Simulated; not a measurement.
# BP monolayer: modes against uniaxial strain along the armchair direction, normal to a, with the width clamped

Aim: how do the optical modes of BP monolayer shift and split under this strain?

Method: DFT LDA, scalar-relativistic, plane waves, PAW; PAW set soft_1.

Most raw output is cut from this account.

## (1) Starting point

The cell holds 2 atoms: 1 B and 1 P. Its edges and angles: a = 3.210 Å, b = 3.210 Å, c = 23.800 Å, α = 90.0°, β = 90.0°, γ = 120.0°. Vacuum lies along c. The height across the vacuum is the one that the program set for its solve, not the one typed.

## (2) Relaxation

The cell and atoms are relaxed, since residual forces and stress would shift the frequencies. The program lengthens the typed cell of 20.0 Å along the normal to 23.8 Å, as its cut-off of the electrostatics needs, and moves no atom.

The input, input.yaml:

```yaml
crystal:
  lattice:
    - [3.21, 0.0, 0.0]
    - [-1.605, 2.77994, 0.0]
    - [0.0, 0.0, 20.0]
  atoms:
    - { symbol: B, position: [0.333333, 0.666667, 0.5] }
    - { symbol: P, position: [0.666667, 0.333333, 0.5] }
  periodic: [true, true, false]
kpoints:
  mp_grid: { grid: [12, 12, 1] }
hamiltonian:
  xc: lda
  pseudopotentials: { kind: paw, paw: { folder: soft_1 }, xc_functional: pbe }
scf:
  occupations: { method: gaussian, width: 0.02 }
output:
  forces: true
  stress: true
  eigenvalues: true
  write_density: true
  write_potential: true
  elf: true
  volumetric_format: npy
relax:
  adjacent_minimum: "off"
  f_tol: 0.005
  max_steps: 80
  cell: { stress_2d_tol: 0.02 }
```

Started as:

```console
$ dft run input.yaml --threads 4 --pin off --max-ram 16384MiB --backend cpu --events-out ev --progress --plain --runs-dir out
```

Elapsed: 7 s, on 4 threads of Arm Neoverse V1, shared host; peak memory 0.44 GiB; 26 s of CPU time.

Relaxation path:

```
step  energy less that of the first step (eV)  largest force component (eV/Å)  volume (Å³)
   1                                   0.0000                          0.0000       212.38
   2                                  -0.0072                          0.0000       210.46
   3                                  -0.0101                          0.0000       208.23
   4                                  -0.0101                          0.0000       208.32
  5*                                  -0.0098                          0.0000       208.32
```

Relaxation steps marked * repeat the geometry before them on a plane-wave basis chosen anew for their cell, so energy and pressure can jump there.

The run keeps the 12 symmetry operations that it works with, so distortions that break them were not tested.

```
cell as run  before  after  change
      a (Å)   3.210  3.179  -1.0 %
      b (Å)   3.210  3.179  -1.0 %
```

The relaxed structure:

```xyz
2
Lattice="3.1792 0.0000 0.0000 -1.5896 2.7533 0.0000 0.0000 0.0000 23.8000" Properties=species:S:1:pos:R:3
B     0.0000    1.8355   10.0000
P     1.5896    0.9178   10.0000
```

This step gave:

```yaml
gap_on_the_k_mesh: 0.8042 eV
area_per_atom: 4.377 Å²
```

Electrostatic potential energy in the ab plane at fractional z = 0.420, with atoms of B and P within 0.2 Å of it. With pseudopotentials it is smooth inside the atoms' cores, unlike the true potential.

Ten even steps from '_' (-55 eV) to '@' (-3 eV):
```
@@@@@@@@@@%%########%%@@@@@@@@@@
@@@@@@@@%%##++==++##%%@@@@@@@@@@
@@@@@@%%**--....--**%%@@@@@@@@@@
@@@@%%**::......::**%%@@@@@@@@@@
%%%%##--........--##%%%%%%%%%%%%
%%##++..........++##%%##**++**##
####==........==####++--::::--++
####++--::--++####==..______..==
######****######==..________..==
%%%%%%%%%%%%%%++..__________..++
%%@@@@@@@@%%##--____________--##
@@@@@@@@@@%%**::__________::**%%
@@@@@@@@@@%%++::________::++%%@@
@@@@@@@@@@%%**--......--**%%@@@@
@@@@@@@@@@%%##++====++##%%@@@@@@
@@@@@@@@@@%%%%######%%%%@@@@@@@@
```
Columns run along a (3.2 Å; values clipped at the 3rd and 97th percentile), rows up along b (3.2 Å). Atoms in or near the plane, at fractional coordinates: B at (0.33, 0.67), P at (0.67, 0.33).

Valence density in the ab plane at fractional z = 0.420, with atoms of B and P within 0.2 Å of it. It is the smooth field of the valence electrons, not physical close to the nuclei.

Ten even steps from '0' (0.1 e/Å³) to '9' (1.1 e/Å³):
```
0001357997531000
0012468986421000
1124578875421100
2345665665432212
4567633676543333
6788535887665456
9998668999875568
9987678999854589
9765567998522589
6544456885101588
4322346752002566
2111235542124553
1001234555555432
0000135688865310
0000236899863200
0001246999642100
```
Columns run along a (3.2 Å), rows up along b (3.2 Å). Atoms in or near the plane, at fractional coordinates: B at (0.33, 0.67), P at (0.67, 0.33).

ELF in the ab plane at fractional z = 0.420, with atoms of B and P within 0.2 Å of it. It is the smooth field of the valence electrons, not physical close to the nuclei.

Ten even steps from '_' (0.00) to '@' (0.95):
```
____::==**%%@@@@@@@@%%**==::____
..::--++**%%%%%%%%%%**++--::..__
::==++++++++====++++++++==::::::
++****++--..__..--++****++==--==
%%%%%%++..____..++%%%%%%**++++**
@@@@%%==______==%%@@@@%%**++**%%
@@@@%%==....==@@@@@@@@##====##@@
@@@@%%++--++%%@@@@@@%%--..--%%@@
@@@@%%++++%%@@@@@@%%--____--%%@@
@@%%**++**%%@@@@%%--______--%%@@
%%**++++**%%%%##--________--##%%
++==--==++****==..______..==****
::::::::==++++==--------==++++==
..__..::--++**##%%%%%%##**++--::
______::==**%%@@@@@@@@%%**==::__
____..::++%%@@@@@@@@@@%%++::..__
```
Columns run along a (3.2 Å), rows up along b (3.2 Å). Atoms in or near the plane, at fractional coordinates: B at (0.33, 0.67), P at (0.67, 0.33).

## (3) Tight relaxation

Phonons need small forces and stress, so the relaxation is finished with tight tolerances on 12×12×1 k points.

input.yaml, the sections that differ from step 2:

```yaml
crystal:
  lattice:
    - [3.1791878035, 0.0, 0.0]
    - [-1.5895939017, 2.7532574012, 0.0]
    - [0.0, 0.0, 23.8]
  atoms:
    - { symbol: B, position: [0.3333333333, 0.6666666667, 0.4201680672] }
    - { symbol: P, position: [0.6666666667, 0.3333333333, 0.4201680672] }
  periodic: [true, true, false]
scf:
  occupations: { method: fixed }
relax:
  adjacent_minimum: "off"
  f_tol: 0.001
  max_steps: 60
  cell: { stress_2d_tol: 0.002 }
# kpoints, hamiltonian, output: as in step 2
```

Run time: 5.2 s. Hardware: 4 threads; peak memory 0.43 GiB; 19 s of CPU time.

Little changed from the start: no atom moved by 0.005 Å and no cell edge by 0.1 %.

This step gave:

```yaml
gap_on_the_k_mesh: 0.8041 eV
area_per_atom: 4.376 Å²
```

Valence density in the ab plane at fractional z = 0.420, with atoms of B and P within 0.2 Å of it. It is the smooth field of the valence electrons, not physical close to the nuclei.

Values in e/Å³, 16 rows by 16 columns:
```
0.1 0.1 0.2 0.2 0.4 0.6 0.8 1.0 1.0 0.8 0.6 0.4 0.2 0.2 0.1 0.1
0.1 0.2 0.2 0.3 0.5 0.7 0.9 1.0 0.9 0.7 0.5 0.3 0.2 0.2 0.1 0.1
0.2 0.2 0.3 0.5 0.7 0.8 0.9 0.9 0.8 0.7 0.5 0.3 0.2 0.2 0.2 0.2
0.3 0.4 0.5 0.7 0.8 0.7 0.6 0.7 0.8 0.7 0.5 0.4 0.3 0.3 0.3 0.3
0.5 0.6 0.7 0.8 0.7 0.4 0.4 0.7 0.8 0.7 0.6 0.5 0.4 0.4 0.4 0.4
0.7 0.8 0.9 0.9 0.6 0.4 0.6 0.9 0.9 0.8 0.7 0.7 0.6 0.5 0.6 0.7
1.0 1.0 1.0 0.9 0.7 0.7 0.9 1.0 1.0 1.0 0.9 0.8 0.6 0.6 0.8 0.9
1.1 1.0 0.9 0.8 0.8 0.8 0.9 1.0 1.1 1.0 0.9 0.6 0.5 0.6 0.9 1.0
1.0 0.8 0.7 0.7 0.7 0.7 0.8 1.0 1.0 0.9 0.6 0.3 0.3 0.6 0.9 1.0
0.7 0.6 0.5 0.5 0.5 0.6 0.7 0.9 0.9 0.6 0.2 0.1 0.2 0.6 0.9 0.9
0.5 0.4 0.3 0.3 0.4 0.5 0.7 0.8 0.6 0.3 0.1 0.1 0.3 0.6 0.8 0.7
0.3 0.2 0.2 0.2 0.3 0.4 0.6 0.6 0.5 0.3 0.2 0.3 0.5 0.6 0.6 0.4
0.2 0.2 0.2 0.2 0.3 0.4 0.5 0.6 0.6 0.6 0.6 0.6 0.6 0.5 0.4 0.3
0.1 0.1 0.1 0.2 0.3 0.4 0.6 0.8 0.9 0.9 0.9 0.8 0.6 0.4 0.3 0.2
0.1 0.1 0.1 0.2 0.3 0.4 0.7 0.9 1.0 1.0 0.9 0.7 0.4 0.3 0.2 0.1
0.1 0.1 0.1 0.2 0.3 0.5 0.7 1.0 1.1 1.0 0.7 0.5 0.3 0.2 0.1 0.1
```
Columns run along a (3.2 Å), rows up along b (3.2 Å). Atoms in or near the plane, at fractional coordinates: B at (0.33, 0.67), P at (0.67, 0.33).

ELF in the ab plane at fractional z = 0.420, with atoms of B and P within 0.2 Å of it. It is the smooth field of the valence electrons, not physical close to the nuclei.

Ten even steps from '_' (0.00) to '@' (0.95):
```
____::==**%%@@@@@@@@%%**==::____
..::--++**%%%%%%%%%%**++--::..__
::==++++++++====++++++++==::::::
++****++--..__..--++****++==--==
%%%%%%++..____..++%%%%%%**++++**
@@@@%%==______==%%@@@@%%**++**%%
@@@@%%==....==@@@@@@@@##====##@@
@@@@%%++--++%%@@@@@@%%--..--%%@@
@@@@%%++++%%@@@@@@%%--____--%%@@
@@%%**++**%%@@@@%%--______--%%@@
%%**++++**%%%%##--________--##%%
++==--==++****==..______..==****
::::::::==++++==--------==++++==
..__..::--++**##%%%%%%##**++--::
______::==**%%@@@@@@@@%%**==::__
____..::++%%@@@@@@@@@@%%++::..__
```
Columns run along a (3.2 Å), rows up along b (3.2 Å). Atoms in or near the plane, at fractional coordinates: B at (0.33, 0.67), P at (0.67, 0.33).

Electrostatic potential energy in the ab plane at fractional z = 0.420, with atoms of B and P within 0.2 Å of it. With pseudopotentials it is smooth inside the atoms' cores, unlike the true potential.

Ten even steps from '_' (-55 eV) to '@' (-3 eV):
```
@@@@@@@@@@%%########%%@@@@@@@@@@
@@@@@@@@%%##++==++##%%@@@@@@@@@@
@@@@@@%%**--....--**%%@@@@@@@@@@
@@@@%%**::......::**%%@@@@@@@@@@
%%%%##--........--##%%%%%%%%%%%%
%%##++..........++##%%##**++**##
####==........==####++--::::--++
####++--::--++####==..______..==
######****######==..________..==
%%%%%%%%%%%%%%++..__________..++
%%@@@@@@@@%%##--____________--##
@@@@@@@@@@%%**::__________::**%%
@@@@@@@@@@%%++::________::++%%@@
@@@@@@@@@@%%**--......--**%%@@@@
@@@@@@@@@@%%##++====++##%%@@@@@@
@@@@@@@@@@%%%%######%%%%@@@@@@@@
```
Columns run along a (3.2 Å; values clipped at the 3rd and 97th percentile), rows up along b (3.2 Å). Atoms in or near the plane, at fractional coordinates: B at (0.33, 0.67), P at (0.67, 0.33).

The forces vanish by symmetry, within the tolerances set.

## (4) Modes at rest

The force constants come from the linear response of the density to a displacement.

The modes at rest are the reference of the series.

input.yaml, the sections that differ from step 3:

```yaml
crystal:
  lattice:
    - [3.1790750675, 0.0, 0.0]
    - [-1.5895375337, 2.753159769, 0.0]
    - [0.0, 0.0, 23.8]
  atoms:
    - { symbol: B, position: [0.3333333333, 0.6666666667, 0.4201680672] }
    - { symbol: P, position: [0.6666666667, 0.3333333333, 0.4201680672] }
  periodic: [true, true, false]
output:
  eigenvalues: true
phonons:
  method: dfpt
# kpoints, hamiltonian, scf: as in step 3
# relax: removed
```

The job ended after 8.8 s (4 threads; peak memory 0.55 GiB; 33 s of CPU time).

Numbers from this step:

```
sum-rule residual before enforcement                    : 1.40e-4 eV/Å²
point group                                             : -6m2
highest optical mode at the zone centre (no LO-TO term) : 981.0 cm⁻¹
lowest optical zone-centre mode                         : 317.1 cm⁻¹
```

Without the LO-TO term. Patterns of degenerate modes are one choice out of their space. Modes at Γ, with each element's share of the kinetic energy:

```
mode  frequency (cm⁻¹)  symmetry  B %  P %
   1               0.0  acoustic   26   74
   2               0.0  acoustic   26   74
   3               0.0  acoustic   26   74
   4             317.1      A2''   74   26
   5             981.0        E'   74   26
   6             981.0        E'   74   26
```

Displacements in mode 4 (317.1 cm⁻¹), the largest set to 1:
```
B1   0.00  0.00  1.00
P2   0.00  0.00 -0.35
```

Displacements in mode 5 (981.0 cm⁻¹), the largest set to 1:
```
B1   0.00  1.00  0.00
P2   0.00 -0.35  0.00
```

Before it was imposed, the acoustic sum rule was missed by 1.4e-4 eV/Å². Small misses are needed for a sound result but don't prove that mesh and cutoff are converged. The lowest optical mode is real, 317 cm⁻¹.

## (5) Relaxation of a member: uniaxial strain of +5 % along the armchair direction, normal to a, with the width clamped

The cell takes a uniaxial strain of +5 % along the armchair direction, normal to a, with the width clamped. The cell is held, and the atoms relax in it.

input.yaml, the sections that differ from step 4:

```yaml
crystal:
  lattice:
    - [3.1790750675, 0.0, 0.0]
    - [-1.5895375337, 2.8908177575, 0.0]
    - [0.0, 0.0, 23.8]
  atoms:
    - { symbol: B, position: [0.3346854893, 0.6693709786, 0.4201680672] }
    - { symbol: P, position: [0.6653145107, 0.3306290214, 0.4201680672] }
  periodic: [true, true, false]
scf:
  occupations: { method: gaussian, width: 0.02 }
output:
  forces: true
  stress: true
  eigenvalues: true
relax:
  adjacent_minimum: "off"
  f_tol: 0.001
  max_steps: 60
# kpoints, hamiltonian: as in step 4
# phonons: removed
```

Wall time 11 s (4 threads); peak memory 0.53 GiB; 42 s of CPU time.

No atom moved by 0.005 Å in the relaxation.

Numbers from this step:

```yaml
gap_on_the_k_mesh: 0.9177 eV
area_per_atom: 4.595 Å²
```

The largest force component left is 0.060 meV/Å.

## (6) Modes of this member: uniaxial strain of +5 % along the armchair direction, normal to a, with the width clamped

The zone-centre modes follow for uniaxial strain of +5 % along the armchair direction, normal to a, with the width clamped.

input.yaml, the sections that differ from step 5:

```yaml
crystal:
  lattice:
    - [3.1790750675, 0.0, 0.0]
    - [-1.5895375337, 2.8908177575, 0.0]
    - [0.0, 0.0, 23.8]
  atoms:
    - { symbol: B, position: [0.3348915259, 0.6697830519, 0.4201680672] }
    - { symbol: P, position: [0.6651084741, 0.3302169481, 0.4201680672] }
  periodic: [true, true, false]
scf:
  occupations: { method: fixed }
output:
  eigenvalues: true
phonons:
  method: dfpt
# kpoints, hamiltonian: as in step 5
# relax: removed
```

Wall time 11 s (4 threads); peak memory 0.55 GiB; 42 s of CPU time.

This step gave:

| Quantity | Value |
| --- | --- |
| sum-rule residual before enforcement | 1.64e-4 eV/Å² |
| point group | mm2 |
| highest optical mode at the zone centre (no LO-TO term) | 909.2 cm⁻¹ |
| lowest optical zone-centre mode | 334.7 cm⁻¹ |

Without the LO-TO term. Patterns of degenerate modes are one choice out of their space. Modes at Γ, with each element's share of the kinetic energy:

```
mode  frequency (cm⁻¹)  symmetry  B %  P %
   1               0.0  acoustic   26   74
   2               0.0  acoustic   26   74
   3               0.0  acoustic   26   74
   4             334.7        B1   74   26
   5             875.5        A1   74   26
   6             909.2        B2   74   26
```

Displacements in mode 4 (334.7 cm⁻¹), the largest set to 1:
```
B1   0.00  0.00  1.00
P2   0.00  0.00 -0.35
```

Displacements in mode 6 (909.2 cm⁻¹), the largest set to 1:
```
B1   1.00  0.00  0.00
P2  -0.35  0.00  0.00
```

The lowest optical mode is real, 335 cm⁻¹, and the highest lies at 909.2 cm⁻¹.

Between step 4 and this run (strain 5 %) the value for the highest optical mode at the zone centre (no LO-TO term) moves from 981 cm⁻¹ to 909 cm⁻¹ (-7 %).

## (7) Relaxation of a member: uniaxial strain of -3 % along the armchair direction, normal to a, with the width clamped

The cell takes a uniaxial strain of -3 % along the armchair direction, normal to a, with the width clamped. The cell is held, and the atoms relax in it.

input.yaml, the sections that differ from step 6:

```yaml
crystal:
  lattice:
    - [3.1790750675, 0.0, 0.0]
    - [-1.5895375337, 2.6705649759, 0.0]
    - [0.0, 0.0, 23.8]
  atoms:
    - { symbol: B, position: [0.3323556851, 0.6647113703, 0.4201680672] }
    - { symbol: P, position: [0.6676443149, 0.3352886297, 0.4201680672] }
  periodic: [true, true, false]
scf:
  occupations: { method: gaussian, width: 0.02 }
output:
  forces: true
  stress: true
  eigenvalues: true
relax:
  adjacent_minimum: "off"
  f_tol: 0.001
  max_steps: 60
# kpoints, hamiltonian: as in step 6
# phonons: removed
```

The job ended after 11 s (4 threads; peak memory 0.52 GiB; 41 s of CPU time).

Relaxation path:

```
step  energy less that of the first step (eV)  largest force component (eV/Å)
   1                                   0.0000                          0.1941
   2                                  -0.0004                          0.1118
   3                                  -0.0006                          0.0035
   4                                  -0.0006                          0.0033
   5                                  -0.0006                          0.0001
```

Forces are held to the 4 operations that the run works with; a distortion that breaks them can't arise in this run.

Numbers from this step:

* gap on the k-mesh: 0.7676 eV
* area per atom: 4.245 Å²

The largest force component left is 0.072 meV/Å.

## (8) Modes of this member: uniaxial strain of -3 % along the armchair direction, normal to a, with the width clamped

The zone-centre modes follow for uniaxial strain of -3 % along the armchair direction, normal to a, with the width clamped.

input.yaml, the sections that differ from step 7:

```yaml
crystal:
  lattice:
    - [3.1790750675, 0.0, 0.0]
    - [-1.5895375337, 2.6705649759, 0.0]
    - [0.0, 0.0, 23.8]
  atoms:
    - { symbol: B, position: [0.3317934801, 0.6635869602, 0.4201680672] }
    - { symbol: P, position: [0.6682065199, 0.3364130398, 0.4201680672] }
  periodic: [true, true, false]
scf:
  occupations: { method: fixed }
output:
  eigenvalues: true
phonons:
  method: dfpt
# kpoints, hamiltonian: as in step 7
# relax: removed
```

The job ended after 10 s (4 threads; peak memory 0.55 GiB; 39 s of CPU time).

Numbers from this step:

* sum-rule residual before enforcement: 8.45e-5 eV/Å²
* highest optical mode at the zone centre (no LO-TO term): 1043 cm⁻¹
* lowest optical zone-centre mode: 298.8 cm⁻¹

Without the LO-TO term. Patterns of degenerate modes are one choice out of their space. The modes at Γ (shares of kinetic energy by element, %):

| mode | frequency (cm⁻¹) | symmetry | B % | P % |
| --- | --- | --- | --- | --- |
| 1 | 0.0 | acoustic | 26 | 74 |
| 2 | 0.0 | acoustic | 26 | 74 |
| 3 | 0.0 | acoustic | 26 | 74 |
| 4 | 298.8 | B1 | 74 | 26 |
| 5 | 1030.2 | B2 | 74 | 26 |
| 6 | 1043.1 | A1 | 74 | 26 |

The lowest optical mode is real, 299 cm⁻¹, and the highest lies at 1043.1 cm⁻¹.

Between step 4 and this run (strain -3 %) the value for the highest optical mode at the zone centre (no LO-TO term) moves from 981 cm⁻¹ to 1043 cm⁻¹ (+6 %).

## (9) All members side by side

The members are set side by side, also those not shown above.

Energies are extrapolated to zero smearing, and E0 is that at rest; the cell is clamped and the atoms are relaxed. State of the crystal along the series:

```csv
strain (%),E - E0 (meV/atom),gap on mesh (eV)
-3,19.41,0.7676
-2,8.509,0.7766
-1,2.099,0.7889
0,0,0.8041
1,2.038,0.8221
2,8.034,0.8425
3,17.81,0.8653
4,31.18,0.8904
5,47.96,0.9177
```

Optical modes are counted from below at rest and tracked from member to member by their patterns, and modes that stay within 0.3 cm⁻¹ of each other stand once; labels, where given, are those at rest, then, where named, those of the strained cell; the cell is clamped and the atoms are relaxed. Optical modes along the series:

```csv
strain (%),optical mode 1 A2'' (cm⁻¹),optical mode 2 E' to A1 single part (cm⁻¹),optical mode 3 E' single part (cm⁻¹)
-3,298.8,1043,1030
-2,305.6,1023,1013
-1,311.7,1002,996.9
0,317.1,981,981
1,321.9,960,965.6
2,326,939,950.7
3,329.5,917.8,936.4
4,332.4,896.6,922.5
5,334.7,875.5,909.2
```

Value and slope at zero strain of a cubic (a lower polynomial where under five rows exist) through the rows within 2 % of rest. Slopes at rest:

| mode | frequency (cm⁻¹) | shift per percent of strain (cm⁻¹) |
| --- | --- | --- |
| optical mode 1 A2'' | 317.1 | 5.09 |
| optical mode 2 E' to A1 single part | 981 | -20.92 |
| optical mode 3 E' single part | 981 | -15.64 |

## (10) What came out

```yaml
members: 9
highest_optical_mode_at_the_zone_centre_no_lo_to_term_at_rest: 981.0 cm⁻¹
optical_mode_1_a2_shift_per_percent: 5.09 cm⁻¹
optical_mode_2_e_to_a1_single_part_shift_per_percent: -20.92 cm⁻¹
optical_mode_3_e_single_part_shift_per_percent: -15.64 cm⁻¹
```

In words: The strain lowers the symmetry: the level at 981.0 cm⁻¹ splits, into 875.5 and 909.2 cm⁻¹ at +5 %. The fastest shift in the table of slopes is -20.9 cm⁻¹ for each percent (optical mode 2 E' to A1 single part). The width is clamped, so the contraction across the strain that a free sheet shows is left out. These are harmonic frequencies at zero temperature: anharmonic shifts, linewidths and thermal expansion are left out. The starting cell was built on a prototype and not taken from a measurement. The PAW files were made for PBE; the program adapts parts of them to the functional of the run, but their partial waves stay those of PBE, an approximation that was not tested in this session. Only the zone centre was solved, so an instability at another wavevector cannot show here. In a sheet the LO-TO splitting vanishes at the zone centre, so no such term is missing here.

[Logs are printed without paths, hosts, clocks, repeated set-up lines and the standing remarks that a program may print on its own settings, such as how far it seeks lower states.]

[Hosts, paths, dates, database ids (printed as entryN), source tags and the programs' standing remarks are cut or masked in the printed files.]
